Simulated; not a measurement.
# Pb on Ti(0001), fcc start, 2x2 cell: photoemission fingerprints, part 2 of 7

Aim: how the adsorbate changes the work function, the valence spectrum and the core levels in Pb on Ti(0001), fcc start, 2x2 cell.

DFT, PBE, plane-wave PAW, default files, scalar-relativistic.

So far, work function, upper face (eV): step 2 (the clean face) 4.41.

## Step 3: Relaxation

System of this step: Ti16Pb. The cell holds 17 atoms: 1 Pb and 16 Ti. Its edges and angles: a = 5.880 Å, b = 5.880 Å, c = 23.825 Å, α = 90.0°, β = 90.0°, γ = 60.0°. It derives from Ti. How the cell was made: adsorbate; added: Pb; site: fcc; coverage 0.25 monolayer; cell: 2x2; on one face. Regions: ad, 1 atom (1 Pb); L1, 4 atoms (4 Ti); L2, 4 atoms (4 Ti); L3, 4 atoms (4 Ti); rest, 4 atoms (4 Ti). Vacuum lies along c.

The cut or typed positions aren't at rest, and spectra shift with geometry, so the relaxation comes first. 8 atoms are held to stand for the bulk. A dipole correction cancels the field between unlike faces.

The input, input.yaml:

```yaml
crystal:
  lattice:
    - [5.88, 0.0, 0.0]
    - [2.94, 5.0922293743, 0.0]
    - [0.0, 0.0, 23.825]
  atoms:
    - { symbol: Pb, position: [0.168873081, 0.166666667, 0.685204617] }
    - { symbol: Ti, position: [0.0, 0.0, 0.607555089] }
    - { symbol: Ti, position: [0.5, 0.0, 0.607555089] }
    - { symbol: Ti, position: [0.0, 0.5, 0.607555089] }
    - { symbol: Ti, position: [0.5, 0.5, 0.607555089] }
    - { symbol: Ti, position: [0.833333333, 0.333333333, 0.50996852] }
    - { symbol: Ti, position: [0.333333333, 0.333333333, 0.50996852] }
    - { symbol: Ti, position: [0.833333333, 0.833333333, 0.50996852] }
    - { symbol: Ti, position: [0.333333333, 0.833333333, 0.50996852] }
    - { symbol: Ti, position: [0.0, 0.0, 0.412381952] }
    - { symbol: Ti, position: [0.5, 0.0, 0.412381952] }
    - { symbol: Ti, position: [0.0, 0.5, 0.412381952] }
    - { symbol: Ti, position: [0.5, 0.5, 0.412381952] }
    - { symbol: Ti, position: [0.833333333, 0.333333333, 0.314795383] }
    - { symbol: Ti, position: [0.333333333, 0.333333333, 0.314795383] }
    - { symbol: Ti, position: [0.833333333, 0.833333333, 0.314795383] }
    - { symbol: Ti, position: [0.333333333, 0.833333333, 0.314795383] }
kpoints:
  mp_grid: { grid: [6, 6, 1] }
scf:
  occupations: { method: fermi_dirac, width: 0.05 }
  n_extra_bands: 14
hamiltonian:
  xc: pbe
  pseudopotentials: { kind: paw }
output:
  forces: true
  write_potential: true
  volumetric_format: []
efield:
  axis: 3
  dipole_correction: true
relax:
  f_tol: 0.03
  max_steps: 45
  constraints: [{ sites: [9, 10, 11, 12, 13, 14, 15, 16] }]
```

The run is started by

```console
$ dft run input.yaml --threads 8 --pin off --max-ram 20480MiB --backend cpu --events-out ev --progress --plain --runs-dir out
```

Numbers of over 12 decimals in the logs are rounded to 6 here.

The log of the run:

```text
[...]
Crystal: 17 atoms, lattice volume = 713.376 Å³
Basis set: ecut = 420 eV, 13915 PW (Γ), exchange–correlation on 80×80×320 points (8 copies of the dense FFT grid, shifted against one another)
Bands: 117, of which v1, the nominal top of the filled ones, is band 103 counted from 1 (102 counted from 0)
Symmetry: 1 space group operations
[...]
k-points: 20 of 36 (time reversal used)
[...]
SCF iter   1: F=—  HF=-51893.132148 eV  |F-HF|=—  |Δ(HF+E_count)|=         —  Δρ=1.05e-2  dr2=1.86e1  ethr=1.77e-3  p=-0.045 e·Å  D=-1.14e-2 V/Å  ΔV_dip=0.27 eV  dr2_dipole=9.60e0  V_vac-E_F(+/−)=4.48/4.22 eV  ⟨swp⟩=8.8  Hψ=11580  notcnv=0
[...]
SCF iter   7: F=-51892.997080 eV  HF=-51892.997089 eV  |F-HF|=8.97e-6  |Δ(HF+E_count)|=   7.54e-6  Δρ=1.71e-5  dr2=9.21e-6  ethr=1.09e-8  p=-0.029 e·Å  D=-7.24e-3 V/Å  ΔV_dip=0.17 eV  dr2_dipole=2.49e-6  V_vac-E_F(+/−)=4.62/4.45 eV  ⟨swp⟩=16.2  Hψ=25007  notcnv=0
SCF 1 converged in 7 iterations: F = -51892.997080 eV  dr2 = 9.21e-6
[...]
relax step   1: F+E_penalty+E_count = -51892.99707998 eV  Δ(F+E_penalty+E_count) = +0.000e0 eV  max|allowed force component| = 5.464e0 eV/Å  Δτ_max = 0.0000 Å  (7 SCF iters, dr2 threshold 2.25e-5 eV, accepted)
[...]
SCF iter   6: F=-51894.122494 eV  HF=-51894.122507 eV  |F-HF|=1.37e-5  |Δ(HF+E_count)|=   1.75e-5  Δρ=2.42e-5  dr2=1.39e-5  ethr=4.85e-8  p=-0.027 e·Å  D=-6.96e-3 V/Å  ΔV_dip=0.17 eV  dr2_dipole=4.90e-6  V_vac-E_F(+/−)=4.62/4.45 eV  ⟨swp⟩=14.3  Hψ=26543  notcnv=0
SCF 2 converged in 6 iterations: F = -51894.122494 eV  dr2 = 1.39e-5
relax step   2: F+E_penalty+E_count = -51894.12249364 eV  Δ(F+E_penalty+E_count) = -1.125e0 eV  max|allowed force component| = 1.635e0 eV/Å  Δτ_max = 0.1908 Å  (6 SCF iters, dr2 threshold 1.00e-4 eV, accepted)
[...]
SCF iter   6: F=-51894.399572 eV  HF=-51894.399587 eV  |F-HF|=1.52e-5  |Δ(HF+E_count)|=   5.09e-5  Δρ=4.81e-5  dr2=2.63e-5  ethr=4.85e-8  p=-0.009 e·Å  D=-2.29e-3 V/Å  ΔV_dip=0.05 eV  dr2_dipole=5.15e-9  V_vac-E_F(+/−)=4.51/4.46 eV  ⟨swp⟩=14.2  Hψ=24206  notcnv=0
SCF 3 converged in 6 iterations: F = -51894.399572 eV  dr2 = 2.63e-5
[...]
relax step   3: F+E_penalty+E_count = -51894.39957181 eV  Δ(F+E_penalty+E_count) = -2.771e-1 eV  max|allowed force component| = 4.332e-1 eV/Å  Δτ_max = 0.1947 Å  (6 SCF iters, dr2 threshold 1.00e-4 eV, accepted)
[... from here on, the SCF cycles and remarks between the steps are left out ...]
relax step   4: F+E_penalty+E_count = -51894.44025820 eV  Δ(F+E_penalty+E_count) = -4.069e-2 eV  max|allowed force component| = 4.040e-2 eV/Å  Δτ_max = 0.1546 Å  (6 SCF iters, dr2 threshold 1.32e-5 eV, accepted)
relax step   5: F+E_penalty+E_count = -51894.44110874 eV  Δ(F+E_penalty+E_count) = -8.505e-4 eV  max|allowed force component| = 1.398e-2 eV/Å  Δτ_max = 0.0187 Å  (7 SCF iters, accepted)
relax step   6: F+E_penalty+E_count = -51894.44116240 eV  Δ(F+E_penalty+E_count) = -5.366e-5 eV  max|allowed force component| = 2.317e-3 eV/Å  Δτ_max = 0.0032 Å  (5 SCF iters, accepted)
relax step   7: F+E_penalty+E_count = -51894.44116694 eV  Δ(F+E_penalty+E_count) = -4.541e-6 eV  max|allowed force component| = 2.049e-3 eV/Å  Δτ_max = 0.0015 Å  (4 SCF iters, accepted)
relax step   8: F+E_penalty+E_count = -51894.44119541 eV  Δ(F+E_penalty+E_count) = -2.847e-5 eV  max|allowed force component| = 1.152e-2 eV/Å  Δτ_max = 0.0129 Å  (5 SCF iters, accepted)
relax step   9: F+E_penalty+E_count = -51894.44148725 eV  Δ(F+E_penalty+E_count) = -2.918e-4 eV  max|allowed force component| = 1.188e-1 eV/Å  Δτ_max = 0.1489 Å  (8 SCF iters, accepted)
relax step  10: F+E_penalty+E_count = -51894.44191450 eV  Δ(F+E_penalty+E_count) = -4.272e-4 eV  max|allowed force component| = 2.437e-1 eV/Å  Δτ_max = 0.1933 Å  (6 SCF iters, dr2 threshold 1.41e-5 eV, accepted)
relax step  11: F+E_penalty+E_count = -51894.44404164 eV  Δ(F+E_penalty+E_count) = -2.127e-3 eV  max|allowed force component| = 3.394e-1 eV/Å  Δτ_max = 0.1927 Å  (5 SCF iters, dr2 threshold 5.94e-5 eV, accepted)
relax step  12: F+E_penalty+E_count = -51894.45354846 eV  Δ(F+E_penalty+E_count) = -9.507e-3 eV  max|allowed force component| = 3.489e-1 eV/Å  Δτ_max = 0.1935 Å  (5 SCF iters, dr2 threshold 1.00e-4 eV, accepted)
relax step  13: F+E_penalty+E_count = -51894.47361829 eV  Δ(F+E_penalty+E_count) = -2.007e-2 eV  max|allowed force component| = 3.742e-1 eV/Å  Δτ_max = 0.1778 Å  (6 SCF iters, dr2 threshold 1.00e-4 eV, accepted)
relax step  14: F+E_penalty+E_count = -51894.49455638 eV  Δ(F+E_penalty+E_count) = -2.094e-2 eV  max|allowed force component| = 1.316e-1 eV/Å  Δτ_max = 0.1942 Å  (5 SCF iters, dr2 threshold 1.00e-4 eV, accepted)
relax step  15: F+E_penalty+E_count = -51894.51872240 eV  Δ(F+E_penalty+E_count) = -2.417e-2 eV  max|allowed force component| = 6.629e-2 eV/Å  Δτ_max = 0.2000 Å  (7 SCF iters, dr2 threshold 2.14e-6 eV, accepted)
relax step  16: F+E_penalty+E_count = -51894.53435567 eV  Δ(F+E_penalty+E_count) = -1.563e-2 eV  max|allowed force component| = 7.788e-2 eV/Å  Δτ_max = 0.1920 Å  (8 SCF iters, accepted)
relax step  17: F+E_penalty+E_count = -51894.55266117 eV  Δ(F+E_penalty+E_count) = -1.831e-2 eV  max|allowed force component| = 7.066e-2 eV/Å  Δτ_max = 0.1919 Å  (8 SCF iters, dr2 threshold 1.54e-6 eV, accepted)
relax step  18: F+E_penalty+E_count = -51894.57334688 eV  Δ(F+E_penalty+E_count) = -2.069e-2 eV  max|allowed force component| = 5.648e-2 eV/Å  Δτ_max = 0.1966 Å  (7 SCF iters, dr2 threshold 4.11e-6 eV, accepted)
relax step  19: F+E_penalty+E_count = -51894.58231301 eV  Δ(F+E_penalty+E_count) = -8.966e-3 eV  max|allowed force component| = 7.432e-2 eV/Å  Δτ_max = 0.1999 Å  (7 SCF iters, dr2 threshold 2.04e-6 eV, accepted)
relax step  20: F+E_penalty+E_count = -51894.58421904 eV  Δ(F+E_penalty+E_count) = -1.906e-3 eV  max|allowed force component| = 4.978e-2 eV/Å  Δτ_max = 0.0363 Å  (7 SCF iters, dr2 threshold 3.53e-6 eV, accepted)
relax step  21: F+E_penalty+E_count = -51894.58496293 eV  Δ(F+E_penalty+E_count) = -7.439e-4 eV  max|allowed force component| = 4.132e-3 eV/Å  Δτ_max = 0.0130 Å  (6 SCF iters, dr2 threshold 1.11e-6 eV, accepted)
[...]
SCF iter   3: F=-51894.584963 eV  HF=-51894.584963 eV  |F-HF|=2.83e-9  |Δ(HF+E_count)|=   5.18e-9  Δρ=7.56e-7  dr2=8.29e-9  ethr=4.85e-11  p=0.010 e·Å  D=2.45e-3 V/Å  ΔV_dip=-0.06 eV  dr2_dipole=2.12e-10  V_vac-E_F(+/−)=4.40/4.46 eV  ⟨swp⟩=12.1  Hψ=16555  notcnv=0
SCF 22 converged in 3 iterations: F = -51894.584963 eV  dr2 = 8.29e-9
relax step  22: F+E_penalty+E_count = -51894.58496301 eV  Δ(F+E_penalty+E_count) = -7.580e-8 eV  max|allowed force component| = 4.095e-3 eV/Å  Δτ_max = 0.0000 Å  (3 SCF iters, accepted)
NSCF: frozen V_eff on 20 k-points
[...]
SCF converged after 3 iterations
Free energy (F): -51894.584963 eV
[...]
Internal energy: -51894.354667 eV  (E = F + TS)
E sigma→0 (E₀):  -51894.469815 eV
Entropy (-TS):   -0.230296 eV (-13.547 meV/atom)
Fermi energy:    3.257238 eV
Dipole field:    D = 0.002439 V/Å  (p = 0.009617 e·Å, saw-weighted, corrected)
Work function:   Φ+ = 4.3992 eV   Φ− = 4.4572 eV
[...]
--- Forces (eV/Å), atoms counted from 1 ---
  atom   1  Pb    -0.00036909     0.00105973     0.00409519
  atom   2  Ti     0.00037060     0.00019560    -0.00137577
  atom   3  Ti    -0.00005223    -0.00016815     0.00241266
  atom   4  Ti    -0.00175569     0.00090873     0.00233403
  atom   5  Ti     0.00099170     0.00061814     0.00172923
  atom   6  Ti    -0.00010149    -0.00066925    -0.00145575
  atom   7  Ti     0.00023251     0.00080981    -0.00281031
  atom   8  Ti     0.00057204     0.00052328    -0.00120114
  atom   9  Ti    -0.00086338     0.00032782    -0.00061993
  atom  10  Ti     0.00012238    -0.00030829    -0.35680148
  atom  11  Ti     0.00025571    -0.09716446    -0.63578384
  atom  12  Ti    -0.08343382     0.04738889    -0.63455420
  atom  13  Ti     0.08377468     0.04740034    -0.63479467
  atom  14  Ti     0.00003638     0.02730681     0.57448481
  atom  15  Ti     0.00006283    -0.00023763     0.53558043
  atom  16  Ti    -0.02394249    -0.01396475     0.57438453
  atom  17  Ti     0.02409384    -0.01401487     0.57436955
  max |Σ_I F_I| component: 1.18e-5 eV/Å
--- Band table (eV; the first three rows and the last of 20) ---
  k-point 0: bands = [... 99 lower, 3.4135, 3.5223, 3.5228, 3.5934, 3.7089, 3.8306, 3.8991, 3.8997, ... 10 higher]
  k-point 1: bands = [... 99 lower, 3.3168, 3.4443, 3.4536, 3.4744, 3.5718, 3.6348, 3.7353, 3.8210, ... 10 higher]
  k-point 2: bands = [... 99 lower, 3.0437, 3.1948, 3.2493, 3.2528, 3.2987, 3.3794, 3.4563, 3.5065, ... 10 higher]
  k-point 19: bands = [... 99 lower, 2.7747, 2.9492, 2.9571, 3.0495, 3.1311, 3.2093, 3.2694, 3.3634, ... 10 higher]
--- Relaxed structure (22 steps of the walk, 22 accepted, 0 SCFs on fresh bases) ---
  F+E_penalty+E_count = -51894.58496301 eV   max|allowed force component| = 4.095e-3 eV/Å
  atoms:
    - { symbol: Pb, position: [0.334118, 0.332302, 0.706458] }
    - { symbol: Ti, position: [0.000254917, -0.000369806, 0.611932] }
    - { symbol: Ti, position: [0.494391, 0.011409, 0.603956] }
    - { symbol: Ti, position: [0.012190, 0.493676, 0.604005] }
    - { symbol: Ti, position: [0.494346, 0.493701, 0.603994] }
    - { symbol: Ti, position: [0.836252, 0.327667, 0.514490] }
    - { symbol: Ti, position: [0.333531, 0.333055, 0.509092] }
    - { symbol: Ti, position: [0.836284, 0.835655, 0.514473] }
    - { symbol: Ti, position: [0.328206, 0.835677, 0.514466] }
    - { symbol: Ti, position: [0.0, 0.0, 0.412382] }
    - { symbol: Ti, position: [0.500000, 0.0, 0.412382] }
    - { symbol: Ti, position: [8.326672684688674e-17, 0.500000, 0.412382] }
    - { symbol: Ti, position: [0.500000, 0.500000, 0.412382] }
    - { symbol: Ti, position: [0.833333, 0.333333, 0.314795] }
    - { symbol: Ti, position: [0.333333, 0.333333, 0.314795] }
    - { symbol: Ti, position: [0.833333, 0.833333333, 0.314795] }
    - { symbol: Ti, position: [0.333333, 0.833333333, 0.314795] }
```

Elapsed: 8.7 min, on 8 threads of Arm Neoverse V2, shared host; peak memory 3.6 GiB.

The steps of the relaxation:

| step | energy less that of the first step (eV) | largest force component (eV/Å) |
| --- | --- | --- |
| 1 | 0.0000 | 5.4640 |
| 2 | -1.1254 | 1.6347 |
| 3 | -1.4025 | 0.4332 |
| 4 | -1.4432 | 0.0404 |
| 5 | -1.4440 | 0.0140 |
| 6 | -1.4441 | 0.0023 |
| 7 | -1.4441 | 0.0020 |
| 8 | -1.4441 | 0.0115 |
| 9 | -1.4444 | 0.1188 |
| 10 | -1.4448 | 0.2437 |
| 11 | -1.4470 | 0.3394 |
| 12 | -1.4565 | 0.3489 |
| 13 | -1.4765 | 0.3742 |
| 14 | -1.4975 | 0.1316 |
| 15 | -1.5216 | 0.0663 |
| 16 | -1.5373 | 0.0779 |
| 17 | -1.5556 | 0.0707 |
| 18 | -1.5763 | 0.0565 |
| 19 | -1.5852 | 0.0743 |
| 20 | -1.5871 | 0.0498 |
| 21 | -1.5879 | 0.0041 |
| 22 | -1.5879 | 0.0041 |

The atoms that moved most (Å):

| atom | dx | dy | dz | length |
| --- | --- | --- | --- | --- |
| Pb1 | 1.459 | 0.843 | 0.506 | 1.759 |
| Ti6 | 0.001 | -0.029 | 0.108 | 0.112 |
| Ti8 | 0.024 | 0.012 | 0.107 | 0.111 |
| Ti9 | -0.023 | 0.012 | 0.107 | 0.110 |
| Ti4 | 0.053 | -0.032 | -0.085 | 0.105 |
| Ti5 | -0.052 | -0.032 | -0.085 | 0.104 |
| Ti2 | 0.000 | -0.002 | 0.104 | 0.104 |
| Ti3 | 0.001 | 0.058 | -0.086 | 0.104 |

This step gave:

```yaml
free_energy: -51894.5850 eV
energy_at_zero_smearing: -51894.4698 eV
smearing_term_ts: 0.2303 eV
fermi_energy: 3.257 eV
symmetry_operations: 1
work_function_upper_face: 4.399 eV
work_function_lower_face: 4.457 eV
```

The relaxation ends 93 meV an atom lower, with a largest force component of 0.0041 eV/Å on the free atoms. Between step 2 and this run (17 atoms) the value for the work function, upper face moves from 4.41 eV to 4.40 eV.

[end of part 2 of 7]

[Logs are printed without paths, hosts, clocks, repeated set-up lines and the standing remarks that a program may print on its own settings, such as how far it seeks lower states.]

[Hosts, paths, dates, database ids (printed as entryN), source tags and the programs' standing remarks are cut or masked in the printed files.]

[Maps of the electrostatic potential energy from the program leave out the sawtooth potential of an applied field or a dipole correction, so their vacuum need not be flat; work functions include it.]
